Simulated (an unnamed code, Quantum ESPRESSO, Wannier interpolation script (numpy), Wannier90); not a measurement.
# 1 ML Cr on Nb(001), 1 substrate layers: anomalous Hall and Nernst conductivities from Wannier functions, part 2 of 3

Aim: the intrinsic anomalous Hall and Nernst conductivities of 1 ML Cr on Nb(001), 1 substrate layers, and how far they are converged.

Quantum ESPRESSO and Wannier90; PBE, plane waves, spinors with spin–orbit coupling; Wannier interpolation.

So far. Step 2 (Self-consistent run): The run ends ferrimagnetic, in the typed pattern.

## 7. Check of the interpolation

Level of this step: PBE plane-wave DFT on spinors with spin-orbit coupling, PseudoDojo norm-conserving fully relativistic potentials; Wannier interpolation (Wannier90).

Before any sum the model is held against the path.

w.win

```
(the same file with)
geninterp = true
```

The run is started by

```console
> OMP_NUM_THREADS=1 postw90.x w > geninterp.out
```

Log:

```text
[excerpt: banners, tables of k-points and intermediate centres left out]
                                    SYSTEM
                                    ------
                              Lattice Vectors (Ang)
                    a_1     3.327900   0.000000   0.000000
                    a_2     0.000000   3.327900   0.000000
                    a_3     0.000000   0.000000  15.366202
                   Unit Cell Volume:     170.17943  (Ang^3)
                        Reciprocal-Space Vectors (Ang^-1)
                    b_1     1.888033   0.000000   0.000000
                    b_2     0.000000   1.888033   0.000000
                    b_3     0.000000   0.000000   0.408896
 *----------------------------------------------------------------------------*
 |   Site       Fractional Coordinate          Cartesian Coordinate (Ang)     |
 +----------------------------------------------------------------------------+
 | nb   1   0.00000   0.00000   0.45554   |    0.00000   0.00000   7.00000    |
 | cr   1   0.50000   0.50000   0.54445   |    1.66395   1.66395   8.36621    |
 *----------------------------------------------------------------------------*
 *-------------------------------- POSTW90 -----------------------------------*
 |  Number of Wannier Functions               :                36             |
 |  Number of electrons per state             :                 1             |
 |  Scissor shift applied to conduction bands :             0.000             |
 |  Number of valence bands                   :       not defined             |
 |  Fermi energy (eV)                         :             0.000             |
 |  Output verbosity (1=low, 5=high)          :                 1             |
 |  Timing Level (1=low, 5=high)              :                 1             |
[... cut ...]
 *----------------------------------------------------------------------------*
 *----------------------------------------------------------------------------*
 *------------------------Generic Band Interpolation--------------------------*
 |  Compute Properties at given k-points      :                 T             |
 |  Calculate band gradients                  :                 F             |
 |  Write data into a single file             :                 T             |
 *----------------------------------------------------------------------------*
 *---------------------------------- K-MESH ----------------------------------*
 +----------------------------------------------------------------------------+
 |                    Distance to Nearest-Neighbour Shells                    |
 |                    ------------------------------------                    |
 |          Shell             Distance (Ang^-1)          Multiplicity         |
 |          -----             -----------------          ------------         |
 +----------------------------------------------------------------------------+
 | The b-vectors are chosen automatically                                     |
 | The following shells are used:                       1,  2                 |
 +----------------------------------------------------------------------------+
 |                        Shell   # Nearest-Neighbours                        |
 |                        -----   --------------------                        |
 |                          1               2                                 |
 |                          2               4                                 |
 +----------------------------------------------------------------------------+
 | Completeness relation is fully satisfied [Eq. (B1), PRB 56, 12847 (1997)]  |
 +----------------------------------------------------------------------------+
 |                  b_k Vectors (Ang^-1) and Weights (Ang^2)                  |
 |                  ----------------------------------------                  |
 |            No.         b_k(x)      b_k(y)      b_k(z)        w_b           |
 |            ---        --------------------------------     --------        |
 +----------------------------------------------------------------------------+
 |                           b_k Directions (Ang^-1)                          |
 |                           -----------------------                          |
 |            No.           x           y           z                         |
 |            ---        --------------------------------                     |
 +----------------------------------------------------------------------------+
 Reading restart information from file w.chk :
 written on   at 21:40:03 ... done
 *---------------------------------------------------------------------------*
 |                      Generic Band Interpolation routines                  |
 *---------------------------------------------------------------------------*
 |                                All done.                                  |
 *---------------------------------------------------------------------------*
 *===========================================================================*
 *===========================================================================*
 All done: postw90 exiting
```

Wannier model against the run's bands. The electronic bands at the labelled points (eV, zero at the Fermi level; # counts the bands kept):

| point | #8 | #9 | #10 | #11 | #12 | #13 | #14 | #15 |
| --- | --- | --- | --- | --- | --- | --- | --- | --- |
| Γ | -0.95 | -0.92 | -0.54 | -0.41 | 0.57 | 0.62 | 0.71 | 0.72 |
| halfway | -1.27 | -1.08 | -0.78 | 0.00 | 0.31 | 0.34 | 0.60 | 0.96 |
| X | -0.81 | -0.69 | -0.49 | -0.43 | -0.08 | 0.41 | 1.12 | 1.38 |
| halfway | -1.10 | -0.87 | -0.25 | -0.04 | 0.02 | 0.73 | 0.85 | 1.37 |
| M | -0.80 | -0.23 | -0.03 | 0.10 | 0.10 | 1.24 | 1.31 | 1.75 |
| halfway | -1.28 | -1.06 | -0.85 | -0.48 | -0.11 | 0.46 | 1.03 | 1.11 |
| Γ | -0.95 | -0.92 | -0.54 | -0.41 | 0.57 | 0.62 | 0.71 | 0.72 |

The same for DFT:

| point | #8 | #9 | #10 | #11 | #12 | #13 | #14 | #15 |
| --- | --- | --- | --- | --- | --- | --- | --- | --- |
| Γ | -0.95 | -0.92 | -0.54 | -0.41 | 0.57 | 0.62 | 0.71 | 0.72 |
| X | -0.81 | -0.69 | -0.49 | -0.43 | -0.08 | 0.41 | 1.12 | 1.38 |
| M | -0.80 | -0.23 | -0.03 | 0.10 | 0.10 | 1.24 | 1.31 | 1.75 |
| Γ | -0.95 | -0.92 | -0.54 | -0.41 | 0.57 | 0.62 | 0.71 | 0.72 |

Numbers from this step:

```
miss along the path near the Fermi energy, r.m.s.  : 0.0199 eV
miss along the path near the Fermi energy, largest : 0.1039 eV
```

## 8. Hall conductivity by postw90

postw90 sums the same curvature point by point at zero temperature, here on a coarse mesh as a check of size and sign.

w.win

```
(the same file with)
berry = true
berry_task = ahc
berry_kmesh = 48 48 1
berry_curv_adpt_kmesh = 3
berry_curv_adpt_kmesh_thresh = 100
fermi_energy_min = -0.6361
fermi_energy_max = 1.3639
fermi_energy_step = 0.1
```

The run is started by

```console
> OMP_NUM_THREADS=1 mpirun -n 2 postw90.x w > ahc.out
```

Log:

```text
[excerpt: banners, tables of k-points and intermediate centres left out]
                                    SYSTEM
                                    ------
                              Lattice Vectors (Ang)
                    a_1     3.327900   0.000000   0.000000
                    a_2     0.000000   3.327900   0.000000
                    a_3     0.000000   0.000000  15.366202
                   Unit Cell Volume:     170.17943  (Ang^3)
                        Reciprocal-Space Vectors (Ang^-1)
                    b_1     1.888033   0.000000   0.000000
                    b_2     0.000000   1.888033   0.000000
                    b_3     0.000000   0.000000   0.408896
 *----------------------------------------------------------------------------*
 |   Site       Fractional Coordinate          Cartesian Coordinate (Ang)     |
 +----------------------------------------------------------------------------+
 | nb   1   0.00000   0.00000   0.45554   |    0.00000   0.00000   7.00000    |
 | cr   1   0.50000   0.50000   0.54445   |    1.66395   1.66395   8.36621    |
 *----------------------------------------------------------------------------*
 *-------------------------------- POSTW90 -----------------------------------*
 |  Number of Wannier Functions               :                36             |
 |  Number of electrons per state             :                 1             |
 |  Scissor shift applied to conduction bands :             0.000             |
 |  Number of valence bands                   :       not defined             |
 |  Fermi energy     :      21 steps from   -0.636 to    1.364 eV             |
 |  Output verbosity (1=low, 5=high)          :                 1             |
 |  Timing Level (1=low, 5=high)              :                 1             |
[... cut ...]
 ==========     0.0000     0.0000  -751.2465
 Fermi energy (ev):    0.3639
  Points triggering refinement:    8( 0.35%)
 AHC (S/cm)       x          y          z
 ==========    -0.0000     0.0000  -865.0142
 Fermi energy (ev):    0.4639
  Points triggering refinement:    1( 0.04%)
 AHC (S/cm)       x          y          z
 ==========    -0.0000     0.0000  -153.7041
 Fermi energy (ev):    0.5639
  Points triggering refinement:    8( 0.35%)
 AHC (S/cm)       x          y          z
 ==========    -0.0000     0.0000   179.2980
 Fermi energy (ev):    0.6639
  Points triggering refinement:   16( 0.69%)
 AHC (S/cm)       x          y          z
 ==========    -0.0000    -0.0000   152.9345
 Fermi energy (ev):    0.7639
  Points triggering refinement:    0( 0.00%)
 AHC (S/cm)       x          y          z
 ==========    -0.0000    -0.0000     0.6313
 Fermi energy (ev):    0.8639
  Points triggering refinement:    0( 0.00%)
 AHC (S/cm)       x          y          z
 ==========    -0.0000    -0.0000    79.4094
 Fermi energy (ev):    0.9639
  Points triggering refinement:    0( 0.00%)
 AHC (S/cm)       x          y          z
 ==========    -0.0000    -0.0000   195.8991
 Fermi energy (ev):    1.0639
  Points triggering refinement:   24( 1.04%)
 AHC (S/cm)       x          y          z
 ==========     0.0000     0.0000  -614.5376
 Fermi energy (ev):    1.1639
  Points triggering refinement:    4( 0.17%)
 AHC (S/cm)       x          y          z
 ==========     0.0000     0.0000   -21.7542
 Fermi energy (ev):    1.2639
  Points triggering refinement:    4( 0.17%)
 AHC (S/cm)       x          y          z
 ==========     0.0000    -0.0000    90.9304
 Fermi energy (ev):    1.3639
  Points triggering refinement:    8( 0.35%)
 AHC (S/cm)       x          y          z
 ==========     0.0000    -0.0000   206.3865
 *===========================================================================*
 *===========================================================================*
 All done: postw90 exiting
```

T = 0 K, mesh [48, 48, 1]. Table of anomalous Hall conductivity, xy by shift of the Fermi energy, zero at the Fermi energy typed for the model:

| shift of the Fermi energy (eV) | anomalous Hall conductivity, xy (e²/h) |
| --- | --- |
| -1.000 | -0.027 |
| -0.900 | 0.053 |
| -0.800 | 0.667 |
| -0.700 | 0.185 |
| -0.600 | 0.088 |
| -0.500 | 0.142 |
| -0.400 | 0.127 |
| -0.300 | 0.043 |
| -0.200 | -0.232 |
| -0.100 | -2.98 |
| 0.000 | -3.43 |
| 0.100 | -0.61 |
| 0.200 | 0.711 |
| 0.300 | 0.606 |
| 0.400 | 0.002 |
| 0.500 | 0.315 |
| 0.600 | 0.777 |
| 0.700 | -2.44 |
| 0.800 | -0.086 |
| 0.900 | 0.361 |
| 1.000 | 0.819 |

The scan is centred on the Fermi energy typed for the model. At zero temperature and on this coarse mesh it is a rough check: at zero shift it gives -3.431 against -0.883 from the script's dense sum, whose Fermi energy is moved by -24 meV.

[end of part 2 of 3]

[Logs and program files are shortened in this print: banners, set-up blocks, solver, clock and traceback lines can be left out without a mark of their own.]

[Logs are printed without paths, hosts, clocks, repeated set-up lines and the standing remarks that a program may print on its own settings, such as how far it seeks lower states.]

[Hosts, paths, dates, database ids (printed as entryN), source tags and the programs' standing remarks are cut or masked in the printed files.]

[Where a cell is said to come from a database of computed structures, the database is the Materials Project.]

[Lattice constants of own cells that a recipe calls measured were typed without a cited source.]

[This study's Quantum ESPRESSO runs used version 7.5.]
